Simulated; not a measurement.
# 1T-CdBr2 monolayer in a perpendicular field

What dipole does a perpendicular field induce in the 1T-CdBr2 monolayer, and does the gap follow? A positive field points along +c.

Main program and level: unnamed code; plane-wave DFT, PBE-D3(BJ), built-in PAW.

## Step 1: The starting structure

The cell holds 3 atoms: 2 Br and 1 Cd. Its edges and angles: a = 4.070 Å, b = 4.070 Å, c = 35.369 Å, α = 90.0°, β = 90.0°, γ = 120.0°. Vacuum lies along c.

## Step 2: Relaxation

The starting cell is a guess, so the in-plane lattice and the atoms are relaxed first, with the slab cut off from its images along the normal.

File input.yaml:

```yaml
crystal:
  lattice:
    - [4.07, 0.0, 0.0]
    - [-2.035, 3.5247233934, 0.0]
    - [0.0, 0.0, 35.3689727222]
  atoms:
    - { symbol: Br, position: [0.6666666667, 0.3333333333, 0.4693379175] }
    - { symbol: Cd, position: [0.0, 0.0, 0.5] }
    - { symbol: Br, position: [0.3333333333, 0.6666666667, 0.5306620825] }
  periodic: [true, true, false]
kpoints:
  mp_grid: { grid: [12, 12, 1] }
hamiltonian:
  xc: pbe
  dispersion: d3bj
scf:
  occupations: { method: fermi_dirac, width: 0.05 }
  convergence: { dr2_threshold: 1.0e-09 }
relax:
  f_tol: 0.004
  max_steps: 90
  cell: {}
output:
  write_potential: true
  write_density: true
  volumetric_format: npy
```

Launch:

```bash
$ dft run input.yaml --threads 2 --pin off --max-ram 3072MiB --backend cpu --events-out ev --progress --plain --runs-dir out
```

Numbers of over 12 decimals in the logs are rounded to 6 here.

Output:

```text
Warning: relax.cell: scf.convergence.dr2_threshold = 1e-9 eV is looser than the 2.02587861341e-10 eV advised for a relaxation that steers and ends on the stress (1e-10 eV for each atom of the cell: 3, times the square of relax.cell.stress_2d_tol = 0.05 N/m over 12.2 Å (the atoms' height at the walk's start and 5 Å past either face), 4.109e-2 GPa, over a crystal's default 0.05). What an SCF threshold leaves in a stress goes as its square root, and in the free energy as the threshold itself, and one threshold admits the most on a small cell: [figures from the program's tests cut] Set scf.convergence.dr2_threshold to 2.02587861341e-10 eV or tighter. [rest of the remark cut]
Engine: dft, x86_64-unknown-linux-gnu
Pseudopotentials: kind: paw
Pseudopotential: Br, paw, valence charge 7, recommended cutoff 420 eV (normal), Br.paw
Pseudopotential: Cd, paw, valence charge 20, recommended cutoff 420 eV (normal), Cd.paw
Functional definition: PBE
  parameter kappa = 0.804
  parameter beta = 0.066725
  exchange = pbe_x(kappa = kappa, mu = beta*pi^2/3)
  correlation = pbe_c(beta = beta)
Crystal: 3 atoms, lattice volume = 507.390 Å³
Basis set: ecut = 420 eV, 9875 PW (Γ), exchange–correlation on 60×60×480 points (8 copies of the dense FFT grid, shifted against one another)
Bands: 21, of which v1, the nominal top of the filled ones, is band 17 counted from 1 (16 counted from 0)
Symmetry: 12 space group operations
Space group: P-3m1 (ITA 164), of the structure as read, at distance tolerance 8.0e-5 Å
k-points: 19 of 144
Non-local potential: Br, projectors of the file, l = 0: 2, l = 1: 2, l = 2: 2
Non-local potential: Cd, projectors of the file, l = 0: 3, l = 1: 2, l = 2: 2, l = 3: 1
PAW form: soft (Blöchl's): semilocal exchange-correlation on the pseudo side does not see the compensation charge
PAW one-centre angular grid: Br, 110 points (default); XC on 64 Gauss nodes
PAW one-centre angular grid: Cd, 590 points (default); XC on 64 Gauss nodes
Initial density: superposition of atomic densities (neutral atoms: chi_scale 0, normalization atom), corrected by the library's trained network
Initial wavefunctions: pseudopotential atomic-orbital guess
Functional: x = pbe(κ = 0.804, μ = 0.219515), c = pbe(β = 0.066725)
SCF iter   1: F=—  HF=-13822.673080 eV  |F-HF|=—  |Δ(HF+E_count)|=         —  Δρ=3.73e-4  dr2=3.84e-4  ethr=1.77e-3  ⟨swp⟩=16.7  Hψ=3582  notcnv=0
preconditioner: auto → Resta (q_TF=auto, 1.739 Å⁻¹)  ε∞=1.5  [insulator: Δε(μ)=3.313 eV  Ē_g=12.418 eV  σ=0.050 eV  W_gap=1.00  n_scr=18 (ndim 8)  ℏωp=8.4 eV  f_vac=0.828  D(μ)=0.00/eV (n_scr^D=0)  ε∞_Penn≈1.5  vacuum switching on, ρ_ref=1.1e-2 e/Å³]
SCF iter   2: F=—  HF=-13822.676093 eV  |F-HF|=—  |Δ(HF+E_count)|=   3.01e-3  Δρ=2.77e-4  dr2=2.62e-4  ethr=1.13e-6  ⟨swp⟩=5.2  Hψ=1793  notcnv=0
SCF iter   3: F=—  HF=-13822.676358 eV  |F-HF|=—  |Δ(HF+E_count)|=   2.66e-4  Δρ=1.07e-4  dr2=3.66e-5  ethr=7.70e-7  ⟨swp⟩=2.8  Hψ=812  notcnv=0
SCF iter   4: F=—  HF=-13822.676395 eV  |F-HF|=—  |Δ(HF+E_count)|=   3.66e-5  Δρ=2.15e-5  dr2=2.11e-6  ethr=1.08e-7  ⟨swp⟩=2.9  Hψ=1015  notcnv=0
SCF iter   5: F=—  HF=-13822.676444 eV  |F-HF|=—  |Δ(HF+E_count)|=   4.88e-5  Δρ=1.42e-5  dr2=7.06e-7  ethr=6.19e-9  ⟨swp⟩=3.3  Hψ=891  notcnv=0
SCF iter   6: F=—  HF=-13822.676444 eV  |F-HF|=—  |Δ(HF+E_count)|=   1.16e-7  Δρ=6.03e-6  dr2=1.43e-7  ethr=2.08e-9  ⟨swp⟩=3.2  Hψ=825  notcnv=0
SCF iter   7: F=—  HF=-13822.676444 eV  |F-HF|=—  |Δ(HF+E_count)|=   1.56e-8  Δρ=1.23e-6  dr2=6.94e-9  ethr=4.20e-10  ⟨swp⟩=3.1  Hψ=867  notcnv=0
SCF iter   8: F=-13822.676444 eV  HF=-13822.676444 eV  |F-HF|=6.18e-10  |Δ(HF+E_count)|=   1.50e-9  Δρ=3.36e-7  dr2=4.57e-10  ethr=2.94e-12  ⟨swp⟩=10.1  Hψ=3635  notcnv=0
SCF 1 converged in 8 iterations: F = -13822.676444 eV  dr2 = 4.57e-10
  greatest PAW one-centre occupation: 1.000 electrons in one spin orbital (limit 2), on the Cd atom at site 1 (counted from 0), in its partial waves of l = 0
relax step   1: F+E_penalty+E_count = -13822.67644365 eV  Δ(F+E_penalty+E_count) = +0.000e0 eV  max|allowed force component| = 3.240e0 eV/Å  Δτ_max = 0.0000 Å  P = +9.250 N/m  Ω = 507.390 Å³  fix = [c, alpha, beta]  reactions: c +0.000 N/m  (8 SCF iters, accepted)
Crystal: 3 atoms, lattice volume = 514.317 Å³
Basis set: ecut = 420 eV, 9959 PW (Γ), exchange–correlation on 60×60×480 points (8 copies of the dense FFT grid, shifted against one another)
Initial density: handed on by an earlier stage of this run
Initial wavefunctions: those handed on with the density
iter 1 solved again at ethr=6.86e-5 eV; its pass at ethr=3.10e-3 eV (dr2=2.33e-2 eV) is discarded
SCF iter   1: F=—  HF=-13823.677100 eV  |F-HF|=—  |Δ(HF+E_count)|=         —  Δρ=2.19e-3  dr2=2.21e-2  ethr=6.86e-5  ⟨swp⟩=3.1  Hψ=3362  notcnv=0
preconditioner: auto → Resta (q_TF=auto, 1.735 Å⁻¹)  ε∞=1.5  [insulator: Δε(μ)=3.402 eV  Ē_g=12.069 eV  σ=0.050 eV  W_gap=1.00  n_scr=18 (ndim 8)  ℏωp=8.3 eV  f_vac=0.819  D(μ)=0.00/eV (n_scr^D=0)  ε∞_Penn≈1.5  vacuum switching on, ρ_ref=1.1e-2 e/Å³]
SCF iter   2: F=—  HF=-13823.672366 eV  |F-HF|=—  |Δ(HF+E_count)|=   4.73e-3  Δρ=1.05e-3  dr2=2.97e-3  ethr=6.50e-5  ⟨swp⟩=2.2  Hψ=582  notcnv=0
SCF iter   3: F=—  HF=-13823.672469 eV  |F-HF|=—  |Δ(HF+E_count)|=   1.02e-4  Δρ=3.17e-4  dr2=3.57e-4  ethr=8.75e-6  ⟨swp⟩=2.2  Hψ=647  notcnv=0
SCF iter   4: F=—  HF=-13823.672496 eV  |F-HF|=—  |Δ(HF+E_count)|=   2.69e-5  Δρ=1.14e-4  dr2=6.80e-5  ethr=1.05e-6  ⟨swp⟩=3.4  Hψ=843  notcnv=0
SCF iter   5: F=—  HF=-13823.672473 eV  |F-HF|=—  |Δ(HF+E_count)|=   2.29e-5  Δρ=2.20e-5  dr2=1.56e-6  ethr=2.00e-7  ⟨swp⟩=2.5  Hψ=680  notcnv=0
SCF iter   6: F=—  HF=-13823.672521 eV  |F-HF|=—  |Δ(HF+E_count)|=   4.80e-5  Δρ=4.58e-6  dr2=1.03e-7  ethr=4.60e-9  ⟨swp⟩=3.2  Hψ=858  notcnv=0
SCF iter   7: F=—  HF=-13823.672521 eV  |F-HF|=—  |Δ(HF+E_count)|=   4.49e-8  Δρ=2.16e-6  dr2=3.16e-8  ethr=3.04e-10  ⟨swp⟩=3.1  Hψ=841  notcnv=0
SCF iter   8: F=—  HF=-13823.672521 eV  |F-HF|=—  |Δ(HF+E_count)|=   9.66e-9  Δρ=7.16e-7  dr2=3.93e-9  ethr=9.30e-11  ⟨swp⟩=2.3  Hψ=673  notcnv=0
SCF iter   9: F=-13823.672521 eV  HF=-13823.672521 eV  |F-HF|=6.84e-10  |Δ(HF+E_count)|=   1.37e-9  Δρ=1.17e-7  dr2=1.45e-10  ethr=2.94e-12  ⟨swp⟩=11.8  Hψ=3162  notcnv=0
SCF 2 converged in 9 iterations: F = -13823.672521 eV  dr2 = 1.45e-10
relax step   2: F+E_penalty+E_count = -13823.67252064 eV  Δ(F+E_penalty+E_count) = -9.961e-1 eV  max|allowed force component| = 1.555e0 eV/Å  Δτ_max = 0.1950 Å  P = +3.182 N/m  Ω = 514.317 Å³  energy of the carried Pulay correction = -2.325e-4 eV  fix = [c, alpha, beta]  reactions: c +0.000 N/m  (9 SCF iters, accepted)
[...]
SCF iter   3: F=—  HF=-13824.031185 eV  |F-HF|=—  |Δ(HF+E_count)|=   3.90e-4  Δρ=3.43e-4  dr2=6.82e-4  ethr=1.06e-5  ⟨swp⟩=2.7  Hψ=697  notcnv=0
SCF iter   4: F=—  HF=-13824.031135 eV  |F-HF|=—  |Δ(HF+E_count)|=   4.98e-5  Δρ=7.96e-5  dr2=2.59e-5  ethr=2.01e-6  ⟨swp⟩=3.2  Hψ=749  notcnv=0
SCF iter   5: F=—  HF=-13824.031157 eV  |F-HF|=—  |Δ(HF+E_count)|=   2.27e-5  Δρ=2.82e-5  dr2=2.66e-6  ethr=7.61e-8  ⟨swp⟩=3.1  Hψ=822  notcnv=0
SCF iter   6: F=—  HF=-13824.031193 eV  |F-HF|=—  |Δ(HF+E_count)|=   3.58e-5  Δρ=4.20e-6  dr2=5.87e-8  ethr=7.81e-9  ⟨swp⟩=3.3  Hψ=896  notcnv=0
SCF iter   7: F=—  HF=-13824.031193 eV  |F-HF|=—  |Δ(HF+E_count)|=   5.95e-8  Δρ=1.10e-6  dr2=4.65e-9  ethr=1.73e-10  ⟨swp⟩=3.2  Hψ=895  notcnv=0
SCF iter   8: F=-13824.031193 eV  HF=-13824.031193 eV  |F-HF|=9.95e-10  |Δ(HF+E_count)|=   6.38e-9  Δρ=1.30e-7  dr2=7.61e-11  ethr=2.94e-12  ⟨swp⟩=11.5  Hψ=3014  notcnv=0
SCF 3 converged in 8 iterations: F = -13824.031193 eV  dr2 = 7.61e-11
relax step   3: F+E_penalty+E_count = -13824.03119322 eV  Δ(F+E_penalty+E_count) = -3.587e-1 eV  max|allowed force component| = 4.018e-1 eV/Å  Δτ_max = 0.1966 Å  P = +0.264 N/m  Ω = 507.493 Å³  energy of the carried Pulay correction = -3.479e-6 eV  fix = [c, alpha, beta]  reactions: c +0.000 N/m  (8 SCF iters, accepted)
[...]
relax step   4: F+E_penalty+E_count = -13824.06944846 eV  Δ(F+E_penalty+E_count) = -3.826e-2 eV  max|allowed force component| = 1.886e-2 eV/Å  Δτ_max = 0.0900 Å  P = -0.279 N/m  Ω = 497.360 Å³  energy of the carried Pulay correction = +3.462e-4 eV  fix = [c, alpha, beta]  reactions: c -0.000 N/m  (8 SCF iters, accepted)
[...]
relax step   5: F+E_penalty+E_count = -13824.07144843 eV  Δ(F+E_penalty+E_count) = -2.000e-3 eV  max|allowed force component| = 2.270e-2 eV/Å  Δτ_max = 0.0164 Å  P = -0.213 N/m  Ω = 492.971 Å³  energy of the carried Pulay correction = +5.014e-4 eV  fix = [c, alpha, beta]  reactions: c -0.000 N/m  (7 SCF iters, accepted)
[...]
relax step   6: F+E_penalty+E_count = -13824.07224284 eV  Δ(F+E_penalty+E_count) = -7.944e-4 eV  max|allowed force component| = 1.219e-2 eV/Å  Δτ_max = 0.0004 Å  P = -0.004 N/m  Ω = 489.472 Å³  energy of the carried Pulay correction = +6.267e-4 eV  fix = [c, alpha, beta]  reactions: c -0.000 N/m  (6 SCF iters, accepted)
[...]
relax step   7: F+E_penalty+E_count = -13824.07231639 eV  Δ(F+E_penalty+E_count) = -7.355e-5 eV  max|allowed force component| = 1.370e-4 eV/Å  Δτ_max = 0.0036 Å  P = -0.005 N/m  Ω = 488.803 Å³  energy of the carried Pulay correction = +6.509e-4 eV  fix = [c, alpha, beta]  reactions: c -0.000 N/m  (6 SCF iters, accepted)
Basis set: ecut = 420 eV, 9623 PW (Γ), exchange–correlation on 54×54×480 points (8 copies of the dense FFT grid, shifted against one another)
Initial wavefunctions: pseudopotential atomic-orbital guess (no wavefunctions were taken with the density)
iter 1 solved again at ethr=1.22e-6 eV; its pass at ethr=3.10e-3 eV (dr2=4.15e-4 eV) is discarded
SCF iter   1: F=—  HF=-13824.071662 eV  |F-HF|=—  |Δ(HF+E_count)|=         —  Δρ=2.79e-5  dr2=6.28e-7  ethr=1.22e-6  ⟨swp⟩=5.0  Hψ=5281  notcnv=0
eigensolver tolerance schedule: the retry pair's looser diagonalisation over-reported the residual by 660.51 of it (diagonalisation noise at 0.35 of the residual, at the tolerance the schedule requests for it); recorded, not acted on — ethr = c·dr2/N_el stays at c = 1.0e-1
preconditioner: auto → Resta (q_TF=auto, 1.750 Å⁻¹)  ε∞=1.5  [insulator: Δε(μ)=3.295 eV  Ē_g=11.780 eV  σ=0.050 eV  W_gap=1.00  n_scr=18 (ndim 8)  ℏωp=8.6 eV  f_vac=0.803  D(μ)=0.00/eV (n_scr^D=0)  ε∞_Penn≈1.5  vacuum switching on, ρ_ref=1.0e-2 e/Å³]
SCF iter   2: F=—  HF=-13824.071719 eV  |F-HF|=—  |Δ(HF+E_count)|=   5.64e-5  Δρ=1.25e-5  dr2=1.57e-7  ethr=1.85e-9  ⟨swp⟩=3.6  Hψ=1062  notcnv=0
SCF iter   3: F=—  HF=-13824.071719 eV  |F-HF|=—  |Δ(HF+E_count)|=   1.83e-7  Δρ=3.94e-6  dr2=1.86e-8  ethr=4.63e-10  ⟨swp⟩=2.9  Hψ=703  notcnv=0
SCF iter   4: F=—  HF=-13824.071719 eV  |F-HF|=—  |Δ(HF+E_count)|=   1.21e-8  Δρ=5.39e-7  dr2=1.22e-9  ethr=5.48e-11  ⟨swp⟩=2.5  Hψ=797  notcnv=0
SCF iter   5: F=-13824.071719 eV  HF=-13824.071719 eV  |F-HF|=4.40e-10  |Δ(HF+E_count)|=  7.11e-10  Δρ=2.09e-7  dr2=6.52e-11  ethr=2.94e-12  ⟨swp⟩=17.5  Hψ=3451  notcnv=0
SCF 8 converged in 5 iterations: F = -13824.071719 eV  dr2 = 6.52e-11
relax step   8: F+E_penalty+E_count = -13824.07171879 eV  Δ(F+E_penalty+E_count) = +5.976e-4 eV  max|allowed force component| = 1.806e-4 eV/Å  Δτ_max = 0.0000 Å  P = -0.007 N/m  Ω = 488.803 Å³  fix = [c, alpha, beta]  reactions: c -0.000 N/m  stress off target by 6.89e-3 N/m on what of the cell is left free  SCF on the basis re-selected at this cell (its energy is not comparable with the rows above)  (5 SCF iters)
basis re-selected at this cell: Δ(F+E_penalty+E_count) = +5.976e-4 eV, ΔP = -0.001 N/m vs the last step (what re-selecting the basis moved, of the pressure what is left beyond the Pulay correction that the steps carried, after the strain that the cell walked since its last selection, with what the two solves' SCF thresholds leave and, on support functions, any second-order correction that the steps lacked; it is no measure of the basis error at this ecutwfc). The dense FFT grid was sized anew with the basis: this SCF ran on 27×27×240 points, the steps before it on 30×30×240, so part of this shift can come from that change (see relax.cell in the input reference). [rest of the remark cut]
SCF converged after 5 iterations
Free energy (F): -13824.071719 eV
Harris-Foulkes:  -13824.071719 eV  (|F-HF|=4.40e-10)
Internal energy: -13824.071719 eV  (E = F + TS)
E sigma→0 (E₀):  -13824.071719 eV
Fermi energy:    -5.491060 eV
--- Per-component energies (eV) ---
  E_band       = -953.146725
  E_kinetic    = 770.472316
  E_local      = -61263.579312  (includes V_loc(G=0)·N_el)
  E_nonlocal   = 175.642935
  E_hartree    = 30178.594541
  E_xc         = -704.238297
  E_vxc        = -426.819483  (∫ρ·V_xc dr)
  E_paw        = -8578.337615  (= ΣΔE_a)
  E_vpaw       = -566.051542  (= ΣTr[D̂ρ^β])
  E_aug_tail   = 0.000014  (compensation charges beyond the density's cutoff)
  E_ewald      = 25597.988105
  E_disp       = -0.614404  (pairwise vdW)
  E_smearing   = -0.000000  (= −TS)
  E_closure    = 0.000000  (closes the sum)
  Σ components = -13824.071719   (vs F -13824.071719, Δ=0.00e0)
--- Forces (eV/Å), atoms counted from 1 ---
  atom   1  Br     0.00000000    -0.00000000    -0.00018060
  atom   2  Cd     0.00000000     0.00000000     0.00000000
  atom   3  Br     0.00000000     0.00000000     0.00018060
  max |Σ_I F_I| component: 3.70e-17 eV/Å
--- 2D stress c σ (N/m, compression-positive) ---
       -0.006894       0.000000      -0.000000
        0.000000      -0.006894      -0.000000
       -0.000000      -0.000000      -0.000000
  P = ½ c Tr σ = -0.0069 N/m
--- Band table (eV; the first three rows and the last of 19) ---
  k-point 0: bands = [... 13 lower, -7.6034, -7.6034, -7.2059, -7.2059, -3.9104, -1.8213 (-1.8213°), -0.3271, -0.2453]
  k-point 1: bands = [... 13 lower, -7.8204, -7.6717, -7.3881, -7.2129, -3.6964, -1.5474 (-1.5474°), -0.2538, -0.2377]
  k-point 2: bands = [... 13 lower, -7.8865, -7.8483, -7.7708, -7.2361, -3.2660, -1.0270 (-1.0270°), -0.2689, -0.0336]
  k-point 18: bands = [... 13 lower, -9.3202, -9.0245, -7.6489, -7.6489, -2.8410, 0.2166, 0.2166, 1.9081]
  ° read free of the cell's end (the report's vacuum.weakly_bound_levels)
--- Relaxed structure (7 steps of the walk, 7 accepted, 1 SCFs on fresh bases) ---
  F+E_penalty+E_count = -13824.07171879 eV   max|allowed force component| = 1.806e-4 eV/Å   (the final SCF, on the basis selected at the relaxed cell)
  cell:  # Å, volume = 488.8027 Å³
    - [3.994756, 0, 0]
    - [-1.997378, 3.459560, 0]
    - [0, 0, 35.3689727222]
  atoms:
    - { symbol: Br, position: [0.666667, 0.333333, 0.455145] }
    - { symbol: Cd, position: [0, 0, 0.5] }
    - { symbol: Br, position: [0.333333, 0.666667, 0.544855] }
```

It took 26 s on 2 threads of Intel Xeon 6975P-C (Granite Rapids), shared host; peak memory 0.78 GiB.

Relaxation path:

```tsv
step	energy less that of the first step (eV)	largest force component (eV/Å)	volume (Å³)
1	0.0000	3.2402	507.39
2	-0.9961	1.5551	514.32
3	-1.3547	0.4018	507.49
4	-1.3930	0.0189	497.36
5	-1.3950	0.0227	492.97
6	-1.3958	0.0122	489.47
7	-1.3959	0.0001	488.80
8*	-1.3953	0.0002	488.80
```

Relaxation steps marked * repeat the geometry before them on a plane-wave basis chosen anew for their cell, so energy and pressure can jump there.

Forces are held to the 12 operations that the run works with; a distortion that breaks them can't arise in this run.

```tsv
cell as run	before	after	change
a (Å)	4.070	3.995	-1.8 %
b (Å)	4.070	3.995	-1.8 %
```

The atoms that moved most (Å, along periodic axes as changes of fractional coordinates times the final cell, across vacuum about the mean position):

```tsv
atom	dx	dy	dz	length
Br1	0.000	0.000	-0.502	0.502
Br3	0.000	0.000	0.502	0.502
```

The relaxed structure:

```xyz
3
Lattice="3.9948 0.0000 0.0000 -1.9974 3.4596 0.0000 0.0000 0.0000 35.3690" Properties=species:S:1:pos:R:3
Br    1.9974    1.1532   16.0980
Cd    0.0000    0.0000   17.6845
Br    0.0000    2.3064   19.2710
```

Numbers from this step:

- gap on the k-mesh: 3.295 eV

The lattice constant a goes from 4.070 to 3.995 Å.

[end of part 1 of 2]

[Logs are printed without paths, hosts, clocks, repeated set-up lines and the standing remarks that a program may print on its own settings, such as how far it seeks lower states.]

[Hosts, paths, dates, database ids (printed as entryN), source tags and the programs' standing remarks are cut or masked in the printed files.]

[Maps of the electrostatic potential energy from the program leave out the sawtooth potential of an applied field or a dipole correction, so their vacuum need not be flat; planar profiles and work functions include it.]
